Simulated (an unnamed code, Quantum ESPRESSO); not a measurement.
# Pb(110), 7 layers: vacuum level and surface dipole, part 4 of 7

Aim: the work function of each face of Pb(110), 7 layers, and how it moves with functional, pseudopotentials and boundary condition.

Quantum ESPRESSO 7.5; plane-wave DFT, PBE, GBRV ultrasoft pseudopotentials; geometry and cross-check by the unnamed code with PAW datasets.

So far. Step 6 (Density by pp.x): The density integrates to 98.000 electrons, as the 98 of the input ask. Step 7 (Projected density of states): The atomic orbitals miss 0.2 % of the occupied states; for empty states the projections can miss much more.

### Step 8. Self-consistent run: open boundaries by the effective screening medium

The effective screening medium with bc1 puts vacuum on both sides and removes the images along the normal. The slab must sit about z = 0, symmetry is kept, and the .esm1 file holds the planar potential.

The input, esm.in:

```
&control
  prefix = 'esm'
  outdir = './out'
  pseudo_dir = './pseudo'
  calculation = 'scf'
  tprnfor = .true.
/
&system
  ibrav = 0
  nat = 7
  ntyp = 1
  ecutwfc = 40
  ecutrho = 200
  occupations = 'smearing'
  smearing = 'mv'
  degauss = 0.02
  assume_isolated = 'esm'
  esm_bc = 'bc1'
/
&electrons
  conv_thr = 1e-07
  mixing_beta = 0.4
  electron_maxstep = 120
  mixing_mode = 'local-TF'
/
ATOMIC_SPECIES
  Pb  207.2000  pb_pbe_v1.uspp.F.UPF
CELL_PARAMETERS angstrom
  4.95000000000000 0.00000000000000 0.00000000000000
  0.00000000000000 3.50017856690000 0.00000000000000
  0.00000000000000 0.00000000000000 26.50053570060000
ATOMIC_POSITIONS crystal
  Pb  0.000000000000 0.000000000000 -0.194140740138
  Pb  0.500000000000 0.500000000000 -0.137195035615
  Pb  0.000000000000 0.000000000000 -0.066039770790
  Pb  0.500000000000 0.500000000000 -0.000000000790
  Pb  0.000000000000 0.000000000000 0.066039769210
  Pb  0.500000000000 0.500000000000 0.137195036137
  Pb  0.000000000000 0.000000000000 0.194140740138
K_POINTS automatic
  6 8 1 0 0 0
```

The run is started by

```bash
$ OMP_NUM_THREADS=1 mpirun -n 4 pw.x -nk 2 -in esm.in > esm.out
```

Output:

```text
[banner, memory and clock lines left out]
Program PWSCF v.7.5 starts
[citation notice left out]

[...]
Message from routine setup:
[...]
bravais-lattice index     =            0
     lattice parameter (alat)  =       9.3541  a.u.
     unit-cell volume          =    3098.4654 (a.u.)^3
     number of atoms/cell      =            7
     number of atomic types    =            1
     number of electrons       =        98.00
     number of Kohn-Sham states=           59
     kinetic-energy cutoff     =      40.0000  Ry
     charge density cutoff     =     200.0000  Ry
     scf convergence threshold =      1.0E-07
     mixing beta               =       0.4000
     number of iterations used =            8  local-TF  mixing
     Exchange-correlation= SLA  PW   PBE  PBE
                           (   1   4   3   4   0   0   0)

     Effective Screening Medium Method
     Boundary Conditions: Vacuum-Slab-Vacuum
     total charge in unit cell        =   0.0000
     grid points for fit at edges     =        4

[...]
PseudoPot. # 1 for Pb read from file:
     ./pseudo/pb_pbe_v1.uspp.F.UPF
     Pseudo is Ultrasoft + core correction, Zval = 14.0
     Generated by new atomic code, or converted to UPF format
     Using radial grid of  899 points,  6 beta functions with:
                l(1) =   0
                l(2) =   0
                l(3) =   1
                l(4) =   1
                l(5) =   2
                l(6) =   2
     Q(r) pseudized with  6 coefficients,  rinner =    1.000   1.000   1.000
                                                       1.000   1.000

     atomic species   valence    mass     pseudopotential
     Pb               14.00   207.20000     Pb( 1.00)

      8 Sym. Ops., with inversion, found

[...]
number of k points=    20  Marzari-Vanderbilt smearing, width (Ry)=  0.0200
[...]
Dense  grid:   147895 G-vectors     FFT dimensions: (  45,  30, 225)

     Smooth grid:   105955 G-vectors     FFT dimensions: (  40,  27, 216)

     Check: negative core charge=   -0.000007

     Initial potential from superposition of free atoms

     starting charge      97.9835, renormalised to      98.0000

     negative rho (up, down):  1.130E-01 0.000E+00
     Starting wfcs are   63 randomized atomic wfcs

     Self-consistent Calculation

     iteration #  1     ecut=    40.00 Ry     beta= 0.40
     Davidson diagonalization with overlap
     ethr =  1.00E-02,  avg # of iterations =  1.0

     Threshold (ethr) on eigenvalues was too large:
     Diagonalizing with lowered threshold

     Davidson diagonalization with overlap
     c_bands:  2 eigenvalues not converged
     c_bands:  3 eigenvalues not converged
     c_bands:  2 eigenvalues not converged
     c_bands:  2 eigenvalues not converged
     c_bands:  1 eigenvalues not converged
     ethr =  1.69E-05,  avg # of iterations = 19.7

     negative rho (up, down):  1.108E-01 0.000E+00

     total energy              =   -1149.05020726 Ry
     estimated scf accuracy    <       0.08745237 Ry

     iteration #  2     ecut=    40.00 Ry     beta= 0.40
[...]
negative rho (up, down):  1.074E-01 0.000E+00

[...]
total energy              =   -1149.03655023 Ry
     estimated scf accuracy    <       0.05905881 Ry

     iteration #  3     ecut=    40.00 Ry     beta= 0.40
[...]
c_bands:  2 eigenvalues not converged
     c_bands:  2 eigenvalues not converged
[...]
negative rho (up, down):  1.088E-01 0.000E+00

[...]
total energy              =   -1149.04338147 Ry
     estimated scf accuracy    <       0.00473654 Ry

     iteration #  4     ecut=    40.00 Ry     beta= 0.40
[...]
c_bands:  3 eigenvalues not converged
     c_bands:  3 eigenvalues not converged
     c_bands:  1 eigenvalues not converged
     c_bands:  3 eigenvalues not converged
     c_bands:  4 eigenvalues not converged
[...]
negative rho (up, down):  1.094E-01 0.000E+00

[...]
total energy              =   -1149.04584635 Ry
     estimated scf accuracy    <       0.00318922 Ry

     iteration #  5     ecut=    40.00 Ry     beta= 0.40
[...]
c_bands:  1 eigenvalues not converged
     c_bands:  1 eigenvalues not converged
     c_bands:  1 eigenvalues not converged
     c_bands:  3 eigenvalues not converged
[...]
negative rho (up, down):  1.131E-01 0.000E+00

[...]
total energy              =   -1149.04697547 Ry
     estimated scf accuracy    <       0.00281392 Ry

     iteration #  6     ecut=    40.00 Ry     beta= 0.40
[...]
c_bands:  2 eigenvalues not converged
     c_bands:  2 eigenvalues not converged
     c_bands:  1 eigenvalues not converged
     c_bands:  2 eigenvalues not converged
[...]
negative rho (up, down):  1.118E-01 0.000E+00

[...]
total energy              =   -1149.04713916 Ry
     estimated scf accuracy    <       0.00300151 Ry

[...]
iteration # 21     ecut=    40.00 Ry     beta= 0.40
[...]
negative rho (up, down):  1.161E-01 0.000E+00

[...]
total energy              =   -1149.04305716 Ry
     estimated scf accuracy    <       0.00000420 Ry

     iteration # 22     ecut=    40.00 Ry     beta= 0.40
[...]
negative rho (up, down):  1.164E-01 0.000E+00

[...]
total energy              =   -1149.04298601 Ry
     estimated scf accuracy    <       0.00000418 Ry

     iteration # 23     ecut=    40.00 Ry     beta= 0.40
[...]
negative rho (up, down):  1.167E-01 0.000E+00

[...]
total energy              =   -1149.04310456 Ry
     estimated scf accuracy    <       0.00000174 Ry

     iteration # 24     ecut=    40.00 Ry     beta= 0.40
[...]
c_bands:  1 eigenvalues not converged
     c_bands:  1 eigenvalues not converged
[...]
negative rho (up, down):  1.166E-01 0.000E+00

[...]
End of self-consistent calculation

          k = 0.0000 0.0000 0.0000 ( 13283 PWs)   bands (ev):

   -20.9296 -20.8643 -20.8596 -20.8202 -20.8174 -20.7922 -20.7848 -20.7809
   -20.7673 -20.7526 -20.7357 -20.7345 -20.7274 -20.7224 -20.7018 -20.7015
   -20.6755 -20.6701 -20.6594 -20.6482 -20.6450 -20.6346 -20.6332 -20.6330
   -20.6055 -20.6012 -20.5594 -20.5576 -20.5569 -20.5219 -20.5217 -20.5108
   -20.4886 -20.4390 -20.4364 -15.2013 -14.6649 -13.7938 -12.3516 -11.0566
   -10.4651 -10.3892  -6.6675  -6.0093  -5.2729  -5.0259  -4.9681  -3.8149
    -3.7733  -3.1426  -2.4833  -1.7592  -1.3665  -1.0089  -0.7536  -0.5160
    -0.2985   0.1924   0.6015

          k = 0.0000 0.1768 0.0000 ( 13305 PWs)   bands (ev):

   -20.8945 -20.8471 -20.8325 -20.8224 -20.8214 -20.7905 -20.7758 -20.7758
   -20.7610 -20.7571 -20.7443 -20.7366 -20.7337 -20.7296 -20.7106 -20.6872
   -20.6802 -20.6763 -20.6642 -20.6623 -20.6435 -20.6361 -20.6295 -20.6160
   -20.5961 -20.5850 -20.5831 -20.5489 -20.5464 -20.5224 -20.5164 -20.4943
   -20.4906 -20.4475 -20.4399 -15.0017 -14.4667 -13.5998 -12.1733 -10.9217
   -10.3913 -10.3546  -6.4206  -5.7722  -5.2286  -4.9317  -4.7498  -3.7929
    -3.6373  -2.9666  -2.8302  -2.3020  -2.2140  -1.7359  -1.3260  -0.9051
    -0.3296  -0.1662   0.0955

[...]
the Fermi energy is    -3.7127 ev

!    total energy              =   -1149.04306964 Ry
     estimated scf accuracy    <       0.00000008 Ry
     smearing contrib. (-TS)   =       0.00013713 Ry
     internal energy E=F+TS    =   -1149.04320677 Ry

     The total energy is F=E-TS. E is the sum of the following terms:
     one-electron contribution =   14751.54297757 Ry
     hartree contribution      =   -7354.33729981 Ry
     xc contribution           =    -443.60377819 Ry
     ewald contribution        =   -8102.64510635 Ry

     convergence has been achieved in  24 iterations

     negative rho (up, down):  1.166E-01 0.000E+00

     Forces acting on atoms (cartesian axes, Ry/au):

     atom    1 type  1   force =     0.00000000    0.00000000    0.00008334
     atom    2 type  1   force =     0.00000000    0.00000000    0.00003429
     atom    3 type  1   force =     0.00000000    0.00000000   -0.00820965
     atom    4 type  1   force =     0.00000000    0.00000000    0.00000000
     atom    5 type  1   force =     0.00000000    0.00000000    0.00820965
     atom    6 type  1   force =     0.00000000    0.00000000   -0.00003429
     atom    7 type  1   force =     0.00000000    0.00000000   -0.00008334

     Total force =     0.011611     Total SCF correction =     0.001642
     SCF correction compared to forces is large: reduce conv_thr to get better values

[...]
```

Numbers from this step:

```
Fermi energy                                                   : -3.713 eV
vacuum line at the lower end of the cell, over the Fermi level : 3.713 eV
vacuum line at the upper end of the cell, over the Fermi level : 3.713 eV
```

The potential energy, planar mean oscillates, so the rows of the table below give means over windows of 1 Å about each position, cut where the curve ends. Its maxima inside the range that stand out by 2 % of the span (Å: eV): -4.4: -6.58, -2.7: -2.51, -0.8: -3.94, 0.8: -3.94, 2.7: -2.51, 4.4: -6.58. Its minima: -5.1: -9.09, -3.6: -9.18, -1.8: -8.96, 0.0: -9.12, 1.8: -8.96, 3.6: -9.18, 5.1: -9.09.

Electrostatic potential energy of an electron; zero at the Fermi level. Table of potential energy, planar mean by z; means over each step:

```
z (Å)  potential energy, planar mean (eV)
  -13                                3.71
  -12                                3.71
  -11                                3.71
  -10                                3.71
   -9                                3.71
   -8                                3.67
   -7                                3.30
   -6                               -1.01
   -5                               -8.11
   -4                               -7.95
   -3                               -4.91
   -2                               -7.17
   -1                               -5.39
    0                               -8.03
    1                               -5.39
    2                               -7.17
    3                               -4.91
    4                               -7.95
    5                               -8.11
    6                               -1.01
    7                                3.30
    8                                3.67
    9                                3.71
   10                                3.71
   11                                3.71
   12                                3.71
   13                                3.71
```

The vacuum levels are read from the outermost 0.7 Å of the cell on either side.

The run needed 24 iterations to bring the estimated error under 1e-07 Ry; the largest force on any atom, held or free, is 0.21 eV/Å.

The upper level is 3.713 eV against 3.710 eV from the periodic run.

[end of part 4 of 7]

[Logs are printed without paths, hosts, clocks, repeated set-up lines and the standing remarks that a program may print on its own settings, such as how far it seeks lower states.]

[Hosts, paths, dates, database ids (printed as entryN), source tags and the programs' standing remarks are cut or masked in the printed files.]

[Maps of the electrostatic potential energy from the unnamed code leave out the sawtooth potential of an applied field or a dipole correction, so their vacuum need not be flat; planar profiles and work functions include it.]
